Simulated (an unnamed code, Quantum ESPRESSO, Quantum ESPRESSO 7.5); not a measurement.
# Band edges of 2H-ZrBr2, 1 layer under strain

Wanted: deformation of the bands of 2H-ZrBr2, 1 layer, driven from Python.

Program: Quantum ESPRESSO 7.5. Level of theory: plane-wave DFT, PBE, GBRV ultrasoft pseudopotentials (geometry by the unnamed code with PAW datasets; geometry under PBE). Results are calculated unless marked as measured.

## 1. The starting structure

The cell holds 3 atoms: 2 Br and 1 Zr. Cell: a = 3.798 Å, b = 3.798 Å, c = 18.742 Å, α = 90.0°, β = 90.0°, γ = 120.0°. It derives from ZrBr2. Vacuum lies along c.

This sheet is a model structure: its symmetry is held, and its stability is not tested here.

## 2. Relaxation with the unnamed code

A relaxation in the unnamed code fixes the structure of this slab for the runs on it.

input.yaml

```yaml
crystal:
  lattice:
    - [3.7983, 0.0, 0.0]
    - [-1.89915, 3.2894242912, 0.0]
    - [0.0, 0.0, 18.7415390523]
  atoms:
    - { symbol: Br, position: [0.3333333333, 0.6666666667, 0.4001805817] }
    - { symbol: Zr, position: [0.0, 0.0, 0.5] }
    - { symbol: Br, position: [0.3333333333, 0.6666666667, 0.5998194183] }
kpoints:
  mp_grid: { grid: [12, 12, 1] }
hamiltonian:
  xc: pbe
scf:
  occupations: { method: fermi_dirac, width: 0.05 }
  convergence: { dr2_threshold: 1.0e-08 }
efield:
  axis: 3
  dipole_correction: true
  ramp_position: 0.97
  ramp_width: 0.04
relax:
  f_tol: 0.01
  cell: { fix: [c, alpha, beta] }
output:
  write_potential: true
  write_density: true
  volumetric_format: npy
```

The run is started by

```sh
dft run input.yaml --threads 4 --pin off --max-ram 8192MiB --backend cpu --events-out ev --progress --plain --runs-dir out
```

Numbers of over 12 decimals in the logs are rounded to 6 here.

Output:

```text
Warning: relax.cell: scf.convergence.dr2_threshold = 1e-8 eV is looser than the 3e-10 eV advised for a relaxation that steers and ends on the stress (1e-10 eV for each atom of the cell: 3). What an SCF threshold leaves in a stress goes as its square root, and in the free energy as the threshold itself, and one threshold admits the most on a small cell: [figures from the program's tests cut] Set scf.convergence.dr2_threshold to 3e-10 eV or tighter. The threshold is an SCF's pass mark: one that does not reach it within its budget of iterations ends unconverged, or closes short of it on a stop that the run arms, and scf.convergence.dr2_threshold's page says what that costs each kind of run
Engine: dft, aarch64-unknown-linux-gnu
Pseudopotentials: kind: paw
Pseudopotential: Br, paw, valence charge 7, recommended cutoff 420 eV (normal), Br.paw
Pseudopotential: Zr, paw, valence charge 12, recommended cutoff 420 eV (normal), Zr.paw
Functional definition: PBE
  parameter kappa = 0.804
  parameter beta = 0.066725
  exchange = pbe_x(kappa = kappa, mu = beta*pi^2/3)
  correlation = pbe_c(beta = beta)
Crystal: 3 atoms, lattice volume = 234.161 Å³
Basis set: ecut = 420 eV, 4611 PW (Γ), exchange–correlation on 54×54×256 points (8 copies of the dense FFT grid, shifted against one another)
Bands: 17, of which v1, the nominal top of the filled ones, is band 13 counted from 1 (12 counted from 0)
Symmetry: 6 space group operations
k-points: 19 of 144 (time reversal used)
Non-local potential: Br, projectors of the file, l = 0: 2, l = 1: 2, l = 2: 2
Non-local potential: Zr, projectors of the file, l = 0: 3, l = 1: 2, l = 2: 2, l = 3: 2
PAW form: soft (Blöchl's): semilocal exchange-correlation on the pseudo side does not see the compensation charge
PAW one-centre angular grid: Br, 110 points (default); XC on 64 Gauss nodes
PAW one-centre angular grid: Zr, 590 points (default); XC on 64 Gauss nodes
Initial density: superposition of atomic densities (neutral atoms: chi_scale 0, normalization atom), corrected by the library's trained network
Initial wavefunctions: pseudopotential atomic-orbital guess
Functional: x = pbe(κ = 0.804, μ = 0.219515), c = pbe(β = 0.066725)
SCF iter   1: F=—  HF=-9753.801635 eV  |F-HF|=—  |Δ(HF+E_count)|=         —  Δρ=2.05e-3  dr2=9.21e-3  ethr=1.77e-3  p=0.000 e·Å  D=3.36e-4 V/Å  ΔV_dip=-0.01 eV  dr2_dipole=5.34e-7  V_vac-E_F(+/−)=3.46/3.47 eV  ⟨swp⟩=7.5  Hψ=2037  notcnv=0
efield: sawtooth ramp at fractional position 0.9700 (set: `efield.ramp_position`, or a place that a band, a saddle search or an elastic batch's reference lends), width 0.0400; the density the first Hamiltonian is built on has a dipole p = 0.000 e·Å; the dipole correction subtracts the counter field D = 3.36e-4 V/Å, which shifts the + side's vacuum level by -0.01 eV against the − side's; the planar-averaged density in the ramp window peaks in size at 2.4e-5 e/Å³
preconditioner: auto → none  [insulator: Δε(μ)=0.850 eV  Ē_g=5.787 eV  σ=0.050 eV  W_gap=1.00  n_scr=10 (ndim 8)  ℏωp=9.1 eV  f_vac=0.608  D(μ)=0.00/eV (n_scr^D=0)  ε∞_Penn≈3.5]
SCF iter   2: F=—  HF=-9753.806632 eV  |F-HF|=—  |Δ(HF+E_count)|=   5.00e-3  Δρ=1.06e-3  dr2=4.37e-3  ethr=3.54e-5  p=-0.000 e·Å  D=-1.18e-4 V/Å  ΔV_dip=0.00 eV  dr2_dipole=1.16e-6  V_vac-E_F(+/−)=3.48/3.47 eV  ⟨swp⟩=2.6  Hψ=800  notcnv=0
SCF iter   3: F=—  HF=-9753.807036 eV  |F-HF|=—  |Δ(HF+E_count)|=   4.04e-4  Δρ=7.18e-4  dr2=1.66e-3  ethr=1.68e-5  p=0.000 e·Å  D=3.42e-4 V/Å  ΔV_dip=-0.01 eV  dr2_dipole=2.02e-6  V_vac-E_F(+/−)=3.59/3.59 eV  ⟨swp⟩=2.0  Hψ=495  notcnv=0
SCF iter   4: F=—  HF=-9753.807483 eV  |F-HF|=—  |Δ(HF+E_count)|=   4.47e-4  Δρ=3.59e-4  dr2=2.09e-4  ethr=6.37e-6  p=-0.000 e·Å  D=-2.20e-4 V/Å  ΔV_dip=0.00 eV  dr2_dipole=1.63e-6  V_vac-E_F(+/−)=3.59/3.58 eV  ⟨swp⟩=2.0  Hψ=454  notcnv=0
SCF iter   5: F=—  HF=-9753.807838 eV  |F-HF|=—  |Δ(HF+E_count)|=   3.55e-4  Δρ=1.19e-4  dr2=4.69e-5  ethr=8.05e-7  p=0.001 e·Å  D=6.82e-4 V/Å  ΔV_dip=-0.01 eV  dr2_dipole=1.18e-5  V_vac-E_F(+/−)=3.60/3.61 eV  ⟨swp⟩=2.1  Hψ=473  notcnv=0
SCF iter   6: F=—  HF=-9753.807942 eV  |F-HF|=—  |Δ(HF+E_count)|=   1.04e-4  Δρ=4.55e-5  dr2=5.39e-6  ethr=1.80e-7  p=-0.000 e·Å  D=-1.98e-4 V/Å  ΔV_dip=0.00 eV  dr2_dipole=1.03e-6  V_vac-E_F(+/−)=3.61/3.61 eV  ⟨swp⟩=2.6  Hψ=552  notcnv=0
SCF iter   7: F=—  HF=-9753.808045 eV  |F-HF|=—  |Δ(HF+E_count)|=   1.02e-4  Δρ=1.56e-5  dr2=4.29e-7  ethr=2.07e-8  p=-0.000 e·Å  D=-4.44e-5 V/Å  ΔV_dip=0.00 eV  dr2_dipole=5.12e-8  V_vac-E_F(+/−)=3.61/3.61 eV  ⟨swp⟩=2.4  Hψ=501  notcnv=0
SCF iter   8: F=—  HF=-9753.808046 eV  |F-HF|=—  |Δ(HF+E_count)|=   1.05e-6  Δρ=2.84e-6  dr2=1.36e-8  ethr=1.65e-9  p=-0.000 e·Å  D=-9.79e-6 V/Å  ΔV_dip=0.00 eV  dr2_dipole=1.84e-9  V_vac-E_F(+/−)=3.61/3.61 eV  ⟨swp⟩=2.3  Hψ=544  notcnv=0
SCF iter   9: F=-9753.808046 eV  HF=-9753.808046 eV  |F-HF|=5.74e-9  |Δ(HF+E_count)|=   4.27e-8  Δρ=5.07e-7  dr2=7.51e-10  ethr=3.85e-11  p=0.000 e·Å  D=1.67e-6 V/Å  ΔV_dip=-0.00 eV  dr2_dipole=1.82e-12  V_vac-E_F(+/−)=3.61/3.61 eV  ⟨swp⟩=9.7  Hψ=2227  notcnv=0
SCF 1 converged in 9 iterations: F = -9753.808046 eV  dr2 = 7.51e-10
  greatest PAW one-centre occupation: 0.995 electrons in one spin orbital (limit 2), on the Zr atom at site 1 (counted from 0), in its partial waves of l = 0
relax step   1: F+E_penalty+E_count = -9753.80804588 eV  Δ(F+E_penalty+E_count) = +0.000e0 eV  max|allowed force component| = 8.226e-1 eV/Å  Δτ_max = 0.0000 Å  P = -2.666 GPa  Ω = 234.161 Å³  fix = [c, alpha, beta]  reactions: c -2.106 GPa  (9 SCF iters, accepted)
Crystal: 3 atoms, lattice volume = 211.968 Å³
Basis set: ecut = 420 eV, 4107 PW (Γ), exchange–correlation on 54×54×256 points (8 copies of the dense FFT grid, shifted against one another)
Initial density: handed on by an earlier stage of this run
Initial wavefunctions: those handed on with the density
iter 1 solved again at ethr=1.66e-3 eV; its pass at ethr=3.10e-3 eV (dr2=4.30e-1 eV) is discarded
SCF iter   1: F=—  HF=-9754.186216 eV  |F-HF|=—  |Δ(HF+E_count)|=         —  Δρ=6.57e-3  dr2=4.31e-1  ethr=1.66e-3  p=0.000 e·Å  D=1.67e-6 V/Å  ΔV_dip=-0.00 eV  dr2_dipole=1.80e-13  V_vac-E_F(+/−)=3.85/3.85 eV  ⟨swp⟩=1.0  Hψ=2564  notcnv=0
[...]
SCF iter  10: F=-9754.125612 eV  HF=-9754.125612 eV  |F-HF|=5.22e-10  |Δ(HF+E_count)|=   3.10e-9  Δρ=2.46e-7  dr2=4.09e-10  ethr=3.85e-11  p=0.000 e·Å  D=2.64e-6 V/Å  ΔV_dip=-0.00 eV  dr2_dipole=1.53e-10  V_vac-E_F(+/−)=3.38/3.38 eV  ⟨swp⟩=9.9  Hψ=2262  notcnv=0
SCF 3 converged in 10 iterations: F = -9754.125612 eV  dr2 = 4.09e-10
relax step   3: F+E_penalty+E_count = -9754.12561160 eV  Δ(F+E_penalty+E_count) = -2.559e-2 eV  max|allowed force component| = 1.961e-1 eV/Å  Δτ_max = 0.1282 Å  P = +0.087 GPa  Ω = 200.416 Å³  energy of the carried Pulay correction = +1.102e-3 eV  fix = [c, alpha, beta]  reactions: c -0.589 GPa  (10 SCF iters, accepted)
[...]
relax step   4: F+E_penalty+E_count = -9754.14131028 eV  Δ(F+E_penalty+E_count) = -1.570e-2 eV  max|allowed force component| = 3.737e-2 eV/Å  Δτ_max = 0.0442 Å  P = -0.118 GPa  Ω = 206.738 Å³  energy of the carried Pulay correction = +8.830e-4 eV  fix = [c, alpha, beta]  reactions: c -0.107 GPa  (8 SCF iters, accepted)
[...]
relax step   5: F+E_penalty+E_count = -9754.14170934 eV  Δ(F+E_penalty+E_count) = -3.991e-4 eV  max|allowed force component| = 2.134e-3 eV/Å  Δτ_max = 0.0025 Å  P = +0.002 GPa  Ω = 206.001 Å³  energy of the carried Pulay correction = +9.083e-4 eV  fix = [c, alpha, beta]  reactions: c +0.005 GPa  (7 SCF iters, accepted)
Basis set: ecut = 420 eV, 3957 PW (Γ), exchange–correlation on 48×48×256 points (8 copies of the dense FFT grid, shifted against one another)
Initial wavefunctions: pseudopotential atomic-orbital guess (no wavefunctions were taken with the density)
iter 1 solved again at ethr=5.04e-7 eV; its pass at ethr=3.10e-3 eV (dr2=1.31e-4 eV) is discarded
SCF iter   1: F=—  HF=-9754.140765 eV  |F-HF|=—  |Δ(HF+E_count)|=         —  Δρ=5.28e-5  dr2=6.83e-7  ethr=5.04e-7  p=-0.000 e·Å  D=-1.99e-6 V/Å  ΔV_dip=0.00 eV  dr2_dipole=9.04e-11  V_vac-E_F(+/−)=3.31/3.31 eV  ⟨swp⟩=4.1  Hψ=3264  notcnv=0
efield: sawtooth ramp at fractional position 0.9700 (set: `efield.ramp_position`, or a place that a band, a saddle search or an elastic batch's reference lends), width 0.0400; the density the first Hamiltonian is built on has a dipole p = -0.000 e·Å; the dipole correction subtracts the counter field D = -1.99e-6 V/Å, which shifts the + side's vacuum level by +0.00 eV against the − side's; the planar-averaged density in the ramp window peaks in size at 7.6e-8 e/Å³
preconditioner: auto → none  [insulator: Δε(μ)=0.906 eV  Ē_g=9.284 eV  σ=0.050 eV  W_gap=1.00  n_scr=10 (ndim 8)  ℏωp=11.0 eV  f_vac=0.612  D(μ)=0.00/eV (n_scr^D=0)  ε∞_Penn≈2.4]
SCF iter   2: F=—  HF=-9754.140753 eV  |F-HF|=—  |Δ(HF+E_count)|=   1.20e-5  Δρ=2.68e-5  dr2=1.70e-7  ethr=2.63e-9  p=0.000 e·Å  D=4.31e-6 V/Å  ΔV_dip=-0.00 eV  dr2_dipole=5.65e-10  V_vac-E_F(+/−)=3.31/3.31 eV  ⟨swp⟩=2.9  Hψ=588  notcnv=0
SCF iter   3: F=—  HF=-9754.140754 eV  |F-HF|=—  |Δ(HF+E_count)|=   8.75e-7  Δρ=4.82e-6  dr2=2.61e-7  ethr=6.55e-10  p=-0.000 e·Å  D=-3.81e-5 V/Å  ΔV_dip=0.00 eV  dr2_dipole=3.69e-8  V_vac-E_F(+/−)=3.31/3.31 eV  ⟨swp⟩=2.4  Hψ=558  notcnv=0
SCF iter   4: F=—  HF=-9754.140754 eV  |F-HF|=—  |Δ(HF+E_count)|=   4.56e-8  Δρ=1.80e-6  dr2=2.08e-8  ethr=6.55e-10  p=0.000 e·Å  D=1.58e-5 V/Å  ΔV_dip=-0.00 eV  dr2_dipole=6.89e-9  V_vac-E_F(+/−)=3.31/3.31 eV  ⟨swp⟩=2.0  Hψ=454  notcnv=0
SCF iter   5: F=-9754.140754 eV  HF=-9754.140754 eV  |F-HF|=5.13e-9  |Δ(HF+E_count)|=   1.10e-9  Δρ=9.98e-7  dr2=5.49e-9  ethr=3.85e-11  p=-0.000 e·Å  D=-6.00e-6 V/Å  ΔV_dip=0.00 eV  dr2_dipole=8.38e-10  V_vac-E_F(+/−)=3.31/3.31 eV  ⟨swp⟩=11.2  Hψ=2489  notcnv=0
SCF 6 converged in 5 iterations: F = -9754.140754 eV  dr2 = 5.49e-9
relax step   6: F+E_penalty+E_count = -9754.14075386 eV  Δ(F+E_penalty+E_count) = +9.555e-4 eV  max|allowed force component| = 2.208e-3 eV/Å  Δτ_max = 0.0000 Å  P = +0.002 GPa  Ω = 206.001 Å³  fix = [c, alpha, beta]  reactions: c +0.006 GPa  stress off target by 5.66e-4 GPa on what of the cell is left free  SCF on the basis re-selected at this cell (its energy is not comparable with the rows above)  (5 SCF iters)
basis re-selected at this cell: Δ(F+E_penalty+E_count) = +9.555e-4 eV, ΔP = +0.000 GPa vs the last step (what re-selecting the basis moved, of the pressure what is left beyond the Pulay correction that the steps carried, after the strain that the cell walked since its last selection, with what the two solves' SCF thresholds leave and, on support functions, any second-order correction that the steps lacked; it is no measure of the basis error at this ecutwfc). The dense FFT grid was sized anew with the basis: this SCF ran on 24×24×128 points, the steps before it on 27×27×128, so part of this shift can come from that change (see relax.cell in the input reference). [rest of the remark cut]
WARN: The output density's exchange-correlation potential varies sharply where the density is thin. Do not read a vacuum level from v_tot or v_xc, or from such a field of the output density. On a cell that repeats whose density bears no net charge and no dipole along the vacuum's axis use v_es (v_loc + v_h of the components); under efield.dipole_correction with no amplitude use v_es + v_field, which holds any externa [...]
SCF converged after 5 iterations
Free energy (F): -9754.140754 eV
Harris-Foulkes:  -9754.140754 eV  (|F-HF|=5.13e-9)
Internal energy: -9754.140742 eV  (E = F + TS)
E sigma→0 (E₀):  -9754.140748 eV
Entropy (-TS):   -0.000012 eV (-0.004 meV/atom)
Fermi energy:    1.409464 eV
Dipole field:    D = 0.000032 V/Å  (p = 0.000037 e·Å, saw-weighted, corrected)
Work function:   Φ+ = 3.3085 eV   Φ− = 3.3091 eV
Levels:          The Fermi level and band energies are counted from a zero that moves with the ramp; work functions are not
--- Per-component energies (eV) ---
  E_band       = -369.110024
  E_kinetic    = 600.653653
  E_local      = -10414.834595  (includes V_loc(G=0)·N_el)
  E_nonlocal   = 220.549566
  E_hartree    = 4863.419116
  E_xc         = -691.038687
  E_vxc        = -398.765038  (∫ρ·V_xc dr)
  E_paw        = -7447.448524  (= ΣΔE_a)
  E_vpaw       = -103.547848  (= ΣTr[D̂ρ^β])
  E_aug_tail   = 0.000021  (compensation charges beyond the density's cutoff)
  E_efield     = 0.000000  (sawtooth field / dipole correction)
  E_vefield    = -0.000158  (∫n·V_field dr)
  E_ewald      = 3114.558707
  E_smearing   = -0.000012  (= −TS)
  E_closure    = 0.000000  (closes the sum)
  Σ components = -9754.140754   (vs F -9754.140754, Δ=0.00e0)
--- Forces (eV/Å), atoms counted from 1 ---
  atom   1  Br     0.00000000    -0.00000000    -0.00221279
  atom   2  Zr     0.00000000    -0.00000000     0.00007893
  atom   3  Br     0.00000000    -0.00000000     0.00212017
  max |Σ_I F_I| component: 1.37e-5 eV/Å
--- Stress (GPa, compression-positive) ---
        0.000566       0.000000       0.000000
        0.000000       0.000566      -0.000000
        0.000000      -0.000000       0.006133
  P = ⅓ Tr σ = 0.0024 GPa (0.024 kbar)
--- Band table (eV; the first three rows and the last of 19) ---
  k-point 0: bands = [... 9 lower, -2.7384, -2.4679, -2.4679, 0.4399, 2.1527, 2.1527, 2.7501, 2.7501]
  k-point 1: bands = [... 9 lower, -2.7399, -2.6607, -2.5606, 0.4470, 2.0456, 2.2039, 2.6756, 2.8551]
  k-point 2: bands = [... 9 lower, -3.0925, -2.7938, -2.7513, 0.3949, 1.9467, 2.3808, 2.6523, 3.1087]
  k-point 18: bands = [... 9 lower, -4.4235, -4.2007, -3.6441, 1.0171, 2.8449, 3.0421, 3.5182, 4.2451]
--- Relaxed structure (5 steps of the walk, 5 accepted, 1 SCFs on fresh bases) ---
  F+E_penalty+E_count = -9754.14075386 eV   max|allowed force component| = 2.208e-3 eV/Å   (the final SCF, on the basis selected at the relaxed cell)
  cell:  # Å, volume = 206.0008 Å³
    - [3.562595, 0.0, 0]
    - [-1.781298, 3.085298, 0]
    - [0, 0, 18.7415390523]
  atoms:
    - { symbol: Br, position: [0.333333, 0.666667, 0.402411] }
    - { symbol: Zr, position: [0, -2.878355989888596e-17, 0.500000] }
    - { symbol: Br, position: [0.333333, 0.666667, 0.597589] }
```

It took 11 s on 4 threads of Arm Neoverse V1, shared host; peak memory 0.45 GiB; 43 s of CPU time.

The steps of the relaxation:

```
step  energy less that of the first step (eV)  largest force component (eV/Å)  pressure (GPa)  volume (Å³)
   1                                   0.0000                          0.8226           -2.67       234.16
   2                                  -0.2920                          0.5040            0.41       211.97
   3                                  -0.3176                          0.1961            0.09       200.42
   4                                  -0.3333                          0.0374           -0.12       206.74
   5                                  -0.3337                          0.0021            0.00       206.00
  6*                                  -0.3327                          0.0022            0.00       206.00
```

Relaxation steps marked * repeat the geometry before them on a plane-wave basis chosen anew for their cell, so energy and pressure can jump there.

Forces are held to the 6 operations that the run works with; a distortion that breaks them can't arise in this run.

```
cell as run  before  after  change
      a (Å)   3.798  3.563  -6.2 %
      b (Å)   3.798  3.563  -6.2 %
```

The atoms that moved most (Å, along periodic axes as changes of fractional coordinates times the final cell, across vacuum about the mean position):

```
atom     dx     dy      dz  length
 Br1  0.000  0.000   0.042   0.042
 Br3  0.000  0.000  -0.042   0.042
```

The relaxed structure:

```cif
data_structure
_symmetry_space_group_name_H-M 'P 1'
_symmetry_Int_Tables_number 1
_cell_length_a 3.5626
_cell_length_b 3.5626
_cell_length_c 18.7415
_cell_angle_alpha 90.000
_cell_angle_beta 90.000
_cell_angle_gamma 120.000
_cell_volume 206.00
loop_
_atom_site_label
_atom_site_type_symbol
_atom_site_fract_x
_atom_site_fract_y
_atom_site_fract_z
_atom_site_occupancy
Br1 Br 0.33333 0.66667 0.40241 1
Zr2 Zr 0.00000 0.00000 0.50000 1
Br3 Br 0.33333 0.66667 0.59759 1
```

Numbers from this step:

* free energy: -9754.1408 eV
* Fermi energy: 1.409 eV
* gap by band count: 0.9062 eV
* symmetry operations: 6
* dipole along the normal: 3.68e-5 e·Å
* vacuum level at the upper face over a Fermi level inside the gap: 3.308 eV
* vacuum level at the lower face over a Fermi level inside the gap: 3.309 eV

(Continued in part 2 of 2.)

[Logs are printed without paths, hosts, clocks, repeated set-up lines and the standing remarks that a program may print on its own settings, such as how far it seeks lower states.]

[Hosts, paths, dates, database ids (printed as entryN), source tags and the programs' standing remarks are cut or masked in the printed files.]

[Maps of the electrostatic potential energy from the unnamed code leave out the sawtooth potential of an applied field or a dipole correction, so their vacuum need not be flat; planar profiles and work functions include it.]
